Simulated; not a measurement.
## Ionisation potential and electron affinity of BP (honeycomb bilayer)

Aim: where the band edges of BP (honeycomb bilayer) lie below the vacuum, level by level.

Program: an electronic-structure code. Level of theory: density functionals and G0W0, plane waves, PAW, Coulomb interaction cut off across the vacuum. Results are calculated unless marked as measured.

## Step 1: Set-up

The cell holds 4 atoms: 2 B and 2 P. Its edges and angles: a = 3.192 Å, b = 3.192 Å, c = 30.200 Å, α = 90.0°, β = 90.0°, γ = 120.0°. Regions: layer 1 (BP-hc), 2 atoms (1 B and 1 P); layer 2 (BP-hc), 2 atoms (1 B and 1 P). Vacuum lies along c.

The structure was relaxed with PBEsol-D3(BJ). The runs that relaxed it are not among those shown. The Coulomb interaction is cut off across the vacuum.

## Step 2: PBEsol, 9×9×1 mesh

The cheap functional maps the bands first; the places of the edges decide which points the dearer methods must see.

This step: DFT, PBEsol, plane waves, PAW; PAW set soft_1.

The input, input.yaml:

```yaml
crystal:
  lattice:
    - [3.1917572081, 0.0, 0.0]
    - [-1.595878604, 2.7641428249, 0.0]
    - [0.0, 0.0, 30.2]
  atoms:
    - { symbol: B, position: [0.3333333333, 0.6666666667, 0.4424604449] }
    - { symbol: P, position: [0.6666666667, 0.3333333333, 0.4434499616] }
    - { symbol: B, position: [0.6666666667, 0.3333333333, 0.5568070282] }
    - { symbol: P, position: [0.0, 0.0, 0.5575395551] }
  periodic: [true, true, false]
kpoints:
  mp_grid: { grid: [9, 9, 1] }
  band_path:
    path:
      - [0, 0, 0]
      - [0.5, 0, 0]
      - [0.3333333333333, 0.3333333333333, 0]
      - [0, 0, 0]
    npoints: 10
hamiltonian:
  xc: pbesol
  pseudopotentials: { kind: paw, paw: { folder: soft_1 }, xc_functional: pbe }
scf:
  occupations: { method: fermi_dirac, width: 0.02 }
  n_extra_bands: 5
output:
  eigenvalues: true
  write_density: true
  write_potential: true
  elf: true
  volumetric_format: npy
```

Started as:

```sh
$ dft run input.yaml --threads 4 --pin off --max-ram 17510MiB --backend cpu --events-out ev --progress --plain --runs-dir out
```

Numbers of over 12 decimals in the logs are rounded to 6 here.

What it wrote:

```text
scf.n_extra_bands = 5 over 8 filled bands (N_el = 16.0): the run solves 13 bands
Engine: dft, x86_64-unknown-linux-gnu
Pseudopotentials: kind: paw
Pseudopotential: B, paw, valence charge 3, recommended cutoff 420 eV (normal), soft_1/B.paw
Pseudopotential: P, paw, valence charge 5, recommended cutoff 420 eV (normal), soft_1/P.paw
Functional definition: PBEsol
  exchange = pbesol_x
  correlation = pbesol_c
Crystal: 4 atoms, lattice volume = 266.439 Å³
Basis set: ecut = 420 eV, 5273 PW (Γ)
Bands: 13, of which v1, the nominal top of the filled ones, is band 8 counted from 1 (7 counted from 0)
Symmetry: 6 space group operations
Space group: P3m1 (ITA 156), of the structure as read, at distance tolerance 6.4e-5 Å
k-points: 12 of 81 (time reversal used)
Non-local potential: B, projectors of the file, l = 0: 2, l = 1: 2, l = 2: 1
Non-local potential: P, projectors of the file, l = 0: 2, l = 1: 2, l = 2: 1
PAW form: soft (Blöchl's): semilocal exchange-correlation on the pseudo side does not see the compensation charge
PAW frozen core: B, regenerated for the run's functional, and the local potential with it (the file was generated under x = pbe(κ = 0.804, μ = 0.219515), c = pbe(β = 0.066725))
PAW frozen core: P, regenerated for the run's functional, and the local potential with it (the file was generated under x = pbe(κ = 0.804, μ = 0.219515), c = pbe(β = 0.066725))
PAW one-centre angular grid: B, 110 points (default); XC on 64 Gauss nodes
PAW one-centre angular grid: P, 110 points (default); XC on 64 Gauss nodes
Initial density: superposition of atomic densities (neutral atoms: chi_scale 0, normalization atom)
Initial wavefunctions: pseudopotential atomic-orbital guess
Functional: x = pbesol(κ = 0.804, μ = 0.123457), c = pbesol(β = 0.046)
SCF iter   1: F=—  HF=-1786.891989 eV  |F-HF|=—  |Δ(HF+E_count)|=         —  Δρ=3.91e-2  dr2=4.75e0  ethr=3.10e-3  ⟨swp⟩=14.5  Hψ=1993  notcnv=0
preconditioner: auto → LDOS  [metal: Δε(μ)=0.040 eV  Ē_g=10.780 eV  σ=0.020 eV  W_gap=0.47  n_scr=16 (ndim 8)  ℏωp=9.1 eV  f_vac=0.717  D(μ)=0.97/eV (n_scr^D=6)  β→1.0]
SCF iter   2: F=—  HF=-1786.186319 eV  |F-HF|=—  |Δ(HF+E_count)|=   7.06e-1  Δρ=2.64e-2  dr2=3.13e0  ethr=3.10e-3  ⟨swp⟩=5.4  Hψ=594  notcnv=0  defer=12
SCF iter   3: F=—  HF=-1785.278247 eV  |F-HF|=—  |Δ(HF+E_count)|=   9.08e-1  Δρ=3.72e-3  dr2=5.42e-2  ethr=3.10e-3  ⟨swp⟩=4.6  Hψ=531  notcnv=0  defer=11
SCF iter   4: F=—  HF=-1785.279736 eV  |F-HF|=—  |Δ(HF+E_count)|=   1.49e-3  Δρ=1.43e-3  dr2=3.97e-2  ethr=3.39e-4  ⟨swp⟩=3.8  Hψ=453  notcnv=0  defer=11
SCF iter   5: F=—  HF=-1785.275153 eV  |F-HF|=—  |Δ(HF+E_count)|=   4.58e-3  Δρ=7.41e-4  dr2=1.37e-2  ethr=2.48e-4  ⟨swp⟩=4.4  Hψ=349  notcnv=0  defer=11
SCF iter   6: F=—  HF=-1785.273581 eV  |F-HF|=—  |Δ(HF+E_count)|=   1.57e-3  Δρ=3.11e-4  dr2=1.61e-3  ethr=8.54e-5  ⟨swp⟩=3.2  Hψ=279  notcnv=0  defer=11
SCF iter   7: F=—  HF=-1785.273571 eV  |F-HF|=—  |Δ(HF+E_count)|=   9.76e-6  Δρ=8.40e-5  dr2=6.95e-5  ethr=1.00e-5  ⟨swp⟩=2.7  Hψ=309  notcnv=0  defer=11
SCF iter   8: F=—  HF=-1785.273594 eV  |F-HF|=—  |Δ(HF+E_count)|=   2.26e-5  Δρ=3.85e-5  dr2=8.59e-6  ethr=4.34e-7  ⟨swp⟩=3.2  Hψ=309  notcnv=0  defer=11
SCF iter   9: F=—  HF=-1785.273593 eV  |F-HF|=—  |Δ(HF+E_count)|=   6.54e-7  Δρ=1.70e-5  dr2=5.55e-7  ethr=5.37e-8  ⟨swp⟩=2.8  Hψ=238  notcnv=0  defer=11
SCF iter  10: F=—  HF=-1785.273594 eV  |F-HF|=—  |Δ(HF+E_count)|=   4.96e-7  Δρ=5.46e-6  dr2=2.00e-7  ethr=6.25e-10  ⟨swp⟩=16.3  Hψ=1221  notcnv=0
SCF iter  11: F=-1785.273594 eV  HF=-1785.273594 eV  |F-HF|=6.11e-9  |Δ(HF+E_count)|=   5.00e-9  Δρ=1.30e-6  dr2=4.33e-9  ethr=6.25e-10  ⟨swp⟩=3.8  Hψ=427  notcnv=0
SCF 1 converged in 11 iterations: F = -1785.273594 eV  dr2 = 4.33e-9
[...]
NSCF: frozen V_eff on 31 k-points
WARN: The output density's exchange-correlation potential varies sharply where the density is thin. Do not read a vacuum level from v_tot or v_xc, or from such a field of the output density. On a cell that repeats whose density bears no net charge and no dipole along the vacuum's axis use v_es (v_loc + v_h of the components); under efield.dipole_correction with no amplitude use v_es + v_field, which holds any externa [...]
SCF converged after 11 iterations
Free energy (F): -1785.273594 eV
Harris-Foulkes:  -1785.273594 eV  (|F-HF|=6.11e-9)
Internal energy: -1785.273594 eV  (E = F + TS)
E sigma→0 (E₀):  -1785.273594 eV
Fermi energy:    -4.838744 eV
--- Per-component energies (eV) ---
  E_band       = -180.231223
  E_kinetic    = 236.245470
  E_local      = -14620.568445  (includes V_loc(G=0)·N_el)
  E_nonlocal   = 81.906142
  E_hartree    = 7170.286357
  E_xc         = -208.589310
  E_vxc        = -197.688546  (∫ρ·V_xc dr)
  E_paw        = -1236.715487  (= ΣΔE_a)
  E_vpaw       = -20.698326  (= ΣTr[D̂ρ^β])
  E_aug_tail   = 0.000012  (compensation charges beyond the density's cutoff)
  E_ewald      = 6792.040052
  E_core_change = 0.121614  (= ΣΔE_core)
  E_smearing   = -0.000000  (= −TS)
  E_closure    = 0.000000  (closes the sum)
  Σ components = -1785.273594   (vs F -1785.273594, Δ=0.00e0)
--- Band table (eV; the first three rows and the last of 12) ---
  k-point 0: bands = [... 4 lower, -6.9163, -6.9163, -6.7254, -6.7254, -1.3270 (-1.3271°), -0.6378, -0.6378, -0.5362, ... 1 higher]
  k-point 1: bands = [... 4 lower, -7.8362, -7.6258, -7.2761, -7.0740, -1.1656 (-1.1657°), -0.9780 (-0.9781°), -0.7069 (-0.7070°), -0.2765, ... 1 higher]
  k-point 2: bands = [... 4 lower, -9.3697, -7.9817, -7.8251, -7.7662, -1.6921, -1.3593, -0.3852 (-0.3853°), 0.0930, ... 1 higher]
  k-point 11: bands = [... 4 lower, -11.6852, -11.4918, -5.6644, -5.1772, -4.5003, -3.8992, 0.8515, 1.2351, ... 1 higher]
  ° read free of the cell's end (the report's vacuum.weakly_bound_levels)
```

It took 2 s on 4 threads of Intel Xeon 6975P-C (Granite Rapids), shared host; peak memory 0.52 GiB; 7.1 s of CPU time.

Numbers from this step:

| Property | Result |
| --- | --- |
| filled bands | 8 |
| gap | 0.6770 eV |
| valence top at | K |
| conduction bottom at | K |
| least direct gap | 0.6770 eV |
| cell height | 30.2 Å |
| thickness between outer atoms | 3.475 Å |
| ionisation potential (top face) | 5.272 eV |
| electron affinity (top face) | 4.595 eV |

The gap is direct, at (0.333, 0.333, 0.000).

The planar mean of the electrostatic potential energy by height above the sheet's middle:

```
height above the sheet's middle (Å)  planar mean of the electrostatic potential energy (eV)
                                 -8                                                 -0.0943
                                 -7                                                 -0.0943
                                 -6                                                 -0.0945
                                 -5                                                 -0.0978
                                 -4                                                  -0.172
                                 -3                                                   -1.71
                                 -2                                                   -20.2
                                 -1                                                   -8.51
                                  0                                                  -0.752
                                  1                                                   -7.99
                                  2                                                   -20.2
                                  3                                                   -1.58
                                  4                                                  0.0145
                                  5                                                  0.0907
                                  6                                                  0.0941
                                  7                                                  0.0943
                                  8                                                  0.0943
```

## Step 3: HSE06, 6×6×1 mesh

The screened hybrid is the usual rung above semilocal functionals: a quarter of exact exchange, cut off beyond a few ångström.

This step: DFT, HSE06, plane waves, PAW; PAW set soft_1.

The input, input.yaml:

```yaml
crystal:
  lattice:
    - [3.1917572081, 0.0, 0.0]
    - [-1.595878604, 2.7641428249, 0.0]
    - [0.0, 0.0, 30.2]
  atoms:
    - { symbol: B, position: [0.3333333333, 0.6666666667, 0.4424604449] }
    - { symbol: P, position: [0.6666666667, 0.3333333333, 0.4434499616] }
    - { symbol: B, position: [0.6666666667, 0.3333333333, 0.5568070282] }
    - { symbol: P, position: [0.0, 0.0, 0.5575395551] }
  periodic: [true, true, false]
kpoints:
  mp_grid: { grid: [6, 6, 1] }
  band_path:
    path: [[0.0, 0.0, 0.0], [0.5, 0.0, 0.0], [0.3333333333, 0.3333333333, 0.0]]
    npoints: 1
hamiltonian:
  xc: hse06
  pseudopotentials: { kind: paw, paw: { folder: soft_1 } }
scf:
  occupations: { method: fixed }
  n_extra_bands: 5
output:
  eigenvalues: true
```

What it wrote:

```text
[...]
davidson cushion auto → on  (no smearing: the cushion is to keep the highest requested band from converging to the state above it; pin scf.eigensolver.cushion to override)
Crystal: 4 atoms, lattice volume = 266.439 Å³
Basis set: ecut = 420 eV, 5273 PW (Γ)
Bands: 13, of which v1, the nominal top of the filled ones, is band 8 counted from 1 (7 counted from 0)
[... 1 set-up line left out ...]
[...]
k-points: 7 of 36 (time reversal used)
[...]
iter 1 solved again at ethr=3.07e-2 eV; its pass at ethr=1.00e-1 eV (dr2=4.92e0 eV) is discarded
[...]
SCF iter   9: F=-1823.282870 eV  HF=-1823.282878 eV  |F-HF|=8.62e-6  |Δ(HF+E_count)|=   9.62e-6  Δρ=3.88e-5  dr2=1.07e-5  ethr=5.71e-7  ⟨swp⟩=4.0  Hψ=257  notcnv=0
SCF 1 stopped early in 9 iterations: F = -1823.282870 eV  dr2 = 1.07e-5
[...]
NSCF: frozen V_eff on 3 k-points
hybrid SCF converged: 2 outer / 13 inner (+9 warm-up), last move |dexx| = 1.09e-6 eV, tail = 5.15e-8 eV
Stability not checked: this state was not tested for a lower state beside it, because the functional holds exact exchange (a hybrid, or Hartree-Fock), whose exchange loop this test does not read (fock_operator; see scf.lower_state_search)
Free energy (F): -1824.434998 eV
Frozen-core exchange: fock
[...]
Internal energy: -1824.434998 eV  (E = F + TS)
E sigma→0 (E₀):  -1824.434998 eV
Fermi energy:    -5.411898 eV
[...]
--- Band table (eV; the first three rows and the last of 7) ---
  k-point 0: bands = [... 4 lower, -7.6794, -7.6794, -7.3820, -7.3820, -1.1476, -0.4489, -0.0470, -0.0470, ... 1 higher]
  k-point 1: bands = [... 4 lower, -9.3318, -8.8621, -8.4257, -8.1147, -0.8401, -0.6173, -0.3426, 0.1049, ... 1 higher]
  k-point 2: bands = [... 4 lower, -9.4843, -9.1629, -9.0276, -7.4113, -1.8873, -1.6614, -1.2183, -0.5755, ... 1 higher]
  k-point 6: bands = [... 4 lower, -12.7821, -12.4852, -5.9179, -5.4119, -4.3449, -3.6575, 1.3777, 1.8172, ... 1 higher]
  the weakly bound empty levels are not read free of the cell's end (exact_exchange)
```

It took 18 s on 4 threads; peak memory 1.1 GiB.

This step gave:

| Item | Value |
| --- | --- |
| gap | 1.067 eV |
| valence top at | K |
| conduction bottom at | K |
| least direct gap | 1.067 eV |
| cell height | 30.2 Å |
| thickness between outer atoms | 3.475 Å |
| ionisation potential (top face) | 5.565 eV |
| electron affinity (top face) | 4.498 eV |
| exact-exchange fraction | 0.25 |

The gap stands +0.39 eV against PBEsol.

## Step 4: G0W0@PBEsol, 166 bands, 6×6×1 mesh

G0W0 replaces the xc potential by the self-energy, built once from these orbitals. Only a window of levels is corrected, while the sums run over the empty bands that the input names. This step takes PAW set soft_1 files.

This step: G0W0 on PBEsol, plane waves, PAW; PAW set soft_1.

Edit input.yaml of step 3 so:

```diff
@@ -13,12 +13,12 @@
   mp_grid: { grid: [6, 6, 1] }
-  band_path:
-    path: [[0.0, 0.0, 0.0], [0.5, 0.0, 0.0], [0.3333333333, 0.3333333333, 0.0]]
-    npoints: 1
 hamiltonian:
-  xc: hse06
-  pseudopotentials: { kind: paw, paw: { folder: soft_1 } }
+  xc: pbesol
+  pseudopotentials: { kind: paw, paw: { folder: soft_1 }, xc_functional: pbe }
 scf:
   occupations: { method: fixed }
-  n_extra_bands: 5
-output:
-  eigenvalues: true
+gw:
+  n_empty_bands: 158
+  ecut_chi: 41
+  qp_bands: [v2, c2]
+  qp_kpoints: band_edges
+  screening: { model: contour_deformation }
```

What it wrote:

```text
[...]
Crystal: 4 atoms, lattice volume = 266.439 Å³
Basis set: ecut = 420 eV, 5273 PW (Γ)
Bands: 12, of which v1, the nominal top of the filled ones, is band 8 counted from 1 (7 counted from 0)
[... 1 set-up line left out ...]
[...]
k-points: 7 of 36 (time reversal used)
[...]
5    10     -2.7939    -7.7587    -3.7637   -12.0190  0.6373    -2.2257    -2.2974  root ?
     6     7     -5.6890   -12.8922     0.6918   -12.2611  0.6605    -5.6287    -5.6282  root
     6     8     -5.1280   -13.6560     0.9509   -12.7049  0.6592    -5.1282    -5.1282  root
     6     9     -4.5527    -7.6197    -2.9971   -11.0764  0.6601    -4.0368    -4.0930  root ?
     6    10     -3.8713    -8.4138    -2.9802   -11.8559  0.6618    -3.3541    -3.4093  root ?
[key lines of the parts left out:]
SCF converged after 12 iterations
Free energy (F): -1785.257171 eV
Fermi energy:    -5.127974 eV
```

It took 10 s on 4 threads; peak memory 1.2 GiB; 37 s of CPU time.

Numbers from this step:

- bands summed: 166
- plane waves in the screening matrix: 169
- G0W0 gap on the mesh: 1.035 eV
- k of the valence top: 0.3333, 0.3333, 0
- k of the conduction bottom: 0.3333, 0.3333, 0
- starting gap on the mesh: 0.5753 eV
- least direct G0W0 gap on the computed points: 1.035 eV

The gap on the mesh goes from 0.58 eV to 1.04 eV, a correction of +0.46 eV. The program marks an edge row as in doubt. Between the two edge states, bare exchange in place of the xc potential would open the gap by 4.41 eV, and correlation takes back 3.95 eV. The start differs from the 0.68 eV found before because the density comes from another mesh.

## Step 5: G0W0@PBEsol, 400 bands, 6×6×1 mesh

Another rung: the empty bands reach about as high as the screening cutoff, so the two stay in balance.

Edit input.yaml of step 4 so:

```diff
@@ -18,5 +18,6 @@
   occupations: { method: fixed }
+  convergence: { dr2_threshold: 1.0e-10 }
 gw:
-  n_empty_bands: 158
-  ecut_chi: 41
+  n_empty_bands: 392
+  ecut_chi: 75.0
   qp_bands: [v2, c2]
```

What it wrote:

```text
[...]
Crystal: 4 atoms, lattice volume = 266.439 Å³
Basis set: ecut = 420 eV, 5273 PW (Γ)
Bands: 12, of which v1, the nominal top of the filled ones, is band 8 counted from 1 (7 counted from 0)
[... 1 set-up line left out ...]
[...]
k-points: 7 of 36 (time reversal used)
[...]
3     9     -3.8840    -7.5617    -3.4631   -11.2678  0.6584    -3.6328    -3.6410  root
[...]
6     7     -5.6892   -12.8924     0.4688   -12.2612  0.6543    -5.8548    -5.8515  root
     6     8     -5.1278   -13.6559     0.7224   -12.7049  0.6526    -5.3638    -5.3564  root
     6     9     -4.5528    -7.6197    -3.2023   -11.0765  0.6545    -4.2887    -4.2983  root
     6    10     -3.8713    -8.4137    -3.2082   -11.8558  0.6554    -3.6297    -3.6373  root
[key lines of the parts left out:]
SCF converged after 15 iterations
Free energy (F): -1785.257171 eV
Fermi energy:    -5.127817 eV
```

Wall time 47 s (4 threads); peak memory 3.3 GiB; 3 min of CPU time.

Numbers from this step:

```
bands summed                                 : 400
plane waves in the screening matrix          : 379
G0W0 gap on the mesh                         : 1.058 eV
k of the valence top                         : 0.3333, 0.3333, 0
k of the conduction bottom                   : 0.3333, 0.3333, 0
starting gap on the mesh                     : 0.5750 eV
least direct G0W0 gap on the computed points : 1.058 eV
```

Against the run with 6×6×1 mesh, 158 empty bands, screening to 41 eV, PAW set soft_1 files, the gap moves by +0.02 eV.

## Step 6: Edges on one scale

Energies in eV below the vacuum level of the top face. Times are wall times on 4 threads of Intel Xeon 6975P-C (Granite Rapids), shared host, good to a factor of about two.

| level | mesh | ionisation potential | electron affinity | difference | time |
| --- | --- | --- | --- | --- | --- |
| PBEsol | 9×9×1 | 5.27 | 4.59 | 0.68 | 2 s |
| HSE06 | 6×6×1 | 5.56 | 4.50 | 1.07 | 18 s |
| G0W0@PBEsol, 166 bands | 6×6×1 | 5.28 | 4.24 | 1.04 | 10 s |
| G0W0@PBEsol, 400 bands | 6×6×1 | 5.51 | 4.45 | 1.06 | 47 s |

## Step 7: What came out

| Property | Result |
| --- | --- |
| PBEsol | IP 5.27 eV, EA 4.59 eV |
| HSE06 | IP 5.56 eV, EA 4.50 eV |
| G0W0@PBEsol, 400 bands (short of the band limit) | IP 5.51 eV, EA 4.45 eV |
| estimated G0W0 limit | IP 5.67 eV, EA 4.59 eV |
| known limits | not at the basis limit; coarse mesh for a sheet |

**Reading.** From 166 to 400 bands the ionisation potential grows by +0.23 eV while the gap changes by +0.02 eV. A line in one over the bands estimates limits of 5.67 eV and 4.59 eV. The sheet has a dipole: the vacuum levels of its two faces differ (by 0.19 eV in one of the runs), so the bottom face's values shift. Absolute G0W0 levels, the valence edge above all, usually converge more slowly with bands than the gap, and all values hold for this one mesh. The mesh in the plane is coarse for a sheet; gap and any exciton binding can still move on denser ones. The program marks a band-edge row as in doubt, so the gap is less sure than its digits.

[Paths, hosts, dates, memory and timing lines, banners, echoed tables and standing remarks are left out of the program output.]

[Logs are printed without paths, hosts, clocks, repeated set-up lines and the standing remarks that a program may print on its own settings, such as how far it seeks lower states.]

[Runs of the session that timed out or met a known fault of the program may be left out.]

[Cells called generated may have been cut or substituted from an entry of the Crystallography Open Database or the Materials Project.]

[Hosts, paths, dates, database ids (printed as entryN), source tags and the programs' standing remarks are cut or masked in the printed files.]
